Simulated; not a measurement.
# Tunnelling decay constant of zinc-blende ZnS along [001] under 4 % compression

A thin ZnS layer serves as a tunnel barrier, and compression widens its gap. Must the complex bands be computed again, or can the old decay constant be scaled with the gap? Here the cell, with a = 5.368 Å before strain, shrinks by 4.0 % both in the plane and along the normal. The crystal therefore stays cubic. Tunnelling runs along [001] at zero parallel momentum, in the evanescent loop that joins the valence and conduction edges of this direct-gap material.

| quantity | symbol | value | unit | origin |
| --- | --- | --- | --- | --- |
| gap before | $E_{g,1}$ | 1.946 | eV | computed [1] |
| largest decay constant before (vertex of the loop) | $\kappa_1$ | 0.1441 | 1/Å | computed [1] |
| gap after | $E_{g,2}$ | 2.502 | eV | computed [1] |
| film thickness | $d$ | 15 | Å | chosen condition |
| computed largest decay constant after | $\kappa_2$ | 0.1766 | 1/Å | computed [1] |

[1] Computed: unnamed code, plane-wave DFT, LDA, built-in PAW.

Constants: $\hbar^2/2m_0$ = 3.81 eV Å².

## A student's solution, containing one mistake

The gaps have the ratio

$$r=\frac{E_{g,2}}{E_{g,1}}=\frac{2.502\ \text{eV}}{1.946\ \text{eV}}=1.286 .$$

The largest decay constant lies at mid-gap, a depth $E_g/2$ below the conduction edge. From $\hbar^2\kappa_1^2/2m=E_{g,1}/2$ I find

$$\frac{m}{m_0}=\frac{2(\hbar^2/2m_0)\kappa_1^2}{E_{g,1}}=\frac{2\times3.81\times0.1441^2}{1.946}=0.0813 .$$

I assume that the mass does not change under strain. Then $\kappa\propto\sqrt{E_g}$, and

$$\kappa_2^{(m)}=\kappa_1\sqrt r=0.1441\times\sqrt{1.286}=0.1634\ \text{Å}^{-1}.$$

For a film of 15 Å the transmission is multiplied by

$$f^{(m)}=e^{-2(\kappa_2^{(m)}-\kappa_1)d}=e^{-2\times(0.1634-0.1441)\times15}=0.560 .$$

## Tutor's comments: the second band at mid-gap

The mass is wrong by a factor of two. A parabola belongs to one band near its edge, whereas at mid-gap both edges are equally close. The shape of the loop gives a warning: on a parabola κ keeps growing with depth, so it has no vertex at which κ could be largest.

Two bands coupled by a momentum matrix element $P$ obey, without the free-electron term,

$$(E-E_c)(E-E_v)=(Ak)^2,\qquad A=\hbar P/m_0 .$$

With $k=i\kappa$ this becomes $A^2\kappa^2=(E_c-E)(E-E_v)$. The parabola replaces the second factor by $E_g$. At mid-gap that factor is only $E_g/2$, which halves $\kappa^2$. Hence

$$\kappa_{\max}=\frac{E_g}{2A},\qquad m=\frac{\hbar^2E_g}{2A^2},\qquad \kappa_{\max}=\frac{\sqrt{mE_g/2}}{\hbar},$$

where the mass follows from the curvature at the edges and the last expression is Franz's form.

Restoring the free-electron term replaces $E$ by $E+\hbar^2\kappa^2/2m_0$ in both factors. This lowers the energy of the vertex but leaves $\kappa_{\max}$ unchanged. It makes the electron and hole masses differ, and $m$ is then the mass whose inverse is the mean of their inverses.

## The mass and the coupling, reworked

The first loop implies

$$A=\frac{E_{g,1}}{2\kappa_1}=\frac{1.946}{2\times0.1441}=6.75\ \text{eV Å},$$

$$\frac{m}{m_0}=\frac{4(\hbar^2/2m_0)\kappa_1^2}{E_{g,1}}=\frac{4\times3.81\times0.1441^2}{1.946}=0.163 .$$

The student's $\kappa_2^{(m)}$ and $f^{(m)}$ survive, because the mass cancels from the ratio of the decay constants. Inserting 0.0813 into Franz's form would have made κ too small by a factor √2.

The fixed mass is an assumption, suited to bands whose curvature comes from other states. If the coupling $A$ stays fixed instead, the mass grows with the gap and $\kappa_{\max}\propto E_g$:

$$\kappa_2^{(A)}=\kappa_1r=0.1441\times1.286=0.1853\ \text{Å}^{-1},$$

$$f^{(A)}=e^{-2\times(0.1853-0.1441)\times15}=0.291 .$$

The two computed loops can also be described by an effective power, $\kappa\propto E_g^{\,n}$:

$$n=\frac{\ln(\kappa_2/\kappa_1)}{\ln r}=\frac{\ln(0.1766/0.1441)}{\ln1.286}=0.81 .$$

## Which limit does ZnS follow?

| quantity | by hand | reference | unit | hand value less reference |
| --- | --- | --- | --- | --- |
| largest decay constant after, fixed coupling | 0.1853 | 0.1766 (a) | 1/Å | +0.0087 (+4.9 %) |
| largest decay constant after, fixed mass | 0.1634 | 0.1766 (a) | 1/Å | −0.013 (−7.5 %) |
| change of the transmission, fixed coupling | 0.291 | 0.377 (a) | – | −0.0860 (−23 %) |

(a) Full calculation, as in [1].

The reference for κ is the complex band structure of the compressed cell in the LDA. The reference for the transmission is the same exponential with that computed κ inserted, so it is no separate transport calculation. The gap after strain is also an LDA input; only the step from gap to decay constant is tested.

Fixed coupling is the closer limit, and its miss has a direct reading. Since $A=E_g/2\kappa_{\max}$, an estimate 4.9 % too high means that the second loop implies a coupling 4.9 % larger than the first. A momentum matrix element grows roughly as the inverse bond length, and bonds shortened by 4.0 % should raise it by about 4 %. This argument accounts for most of the miss. The remaining one per cent or so may come from remote bands, which is a conjecture.

The fixed-mass estimate is too low because the mass implied by the loop grows, by roughly a sixth.

The exponent magnifies these errors. An error $\delta\kappa$ changes the transmission by a factor $e^{-2d\,\delta\kappa}$, so 4.9 % in κ becomes 23 % in transmission at 15 Å, and more in a thicker film.

## What the scaling can be used for

The old decay constant can be scaled with the gap if an error of about 5 % in κ is acceptable. If the transmission must be known to better than the 23 % found here, the complex bands have to be computed again. For this compression, κ follows the gap somewhat less than proportionally, and the transmission at the top of the loop falls to 0.377 of its former value if the thickness is 15 Å both before and after. A given film would itself become 0.6 Å thinner. That would raise the factor by between a fifth and a quarter, whichever scaling is used.

The power 0.81 should not be used to carry κ from the LDA gap to the larger measured gap at an unchanged lattice constant, because it includes the effect of the shorter bonds. Fixed coupling is the better first guess there.

The result also holds only at the vertex. At a fixed depth $\varepsilon<E_g/2$ below the conduction edge, the two-band law gives $\kappa=\sqrt{\varepsilon(E_g-\varepsilon)}/A$, which grows more slowly with the gap.

## The next calculation

The next step is to compute both loops with a hybrid functional or with GW quasiparticle energies, taking a relaxed lattice constant for the unstrained crystal and compressing it by the same 4.0 %. The wider gaps should raise both decay constants and lower both transmissions. The sign of the change in their ratio is open: at fixed coupling $\kappa_2-\kappa_1=(E_{g,2}-E_{g,1})/2A$, so a larger gap shift would strengthen the effect of strain, while a larger coupling would weaken it.

Wall times in the study that this comes from, which may hold more runs than are used here (SCF and transmission, LDA, ZnS, 4 atoms, k-mesh 6×6×6, cutoff 420 eV), on shared hosts:

| hardware | wall time |
| --- | --- |
| 2 threads of Intel Xeon 6975P-C (Granite Rapids) | 10 s |
| 2 threads of Intel Xeon Platinum 8375C at 2.90GHz (Ice Lake) | 10 s |
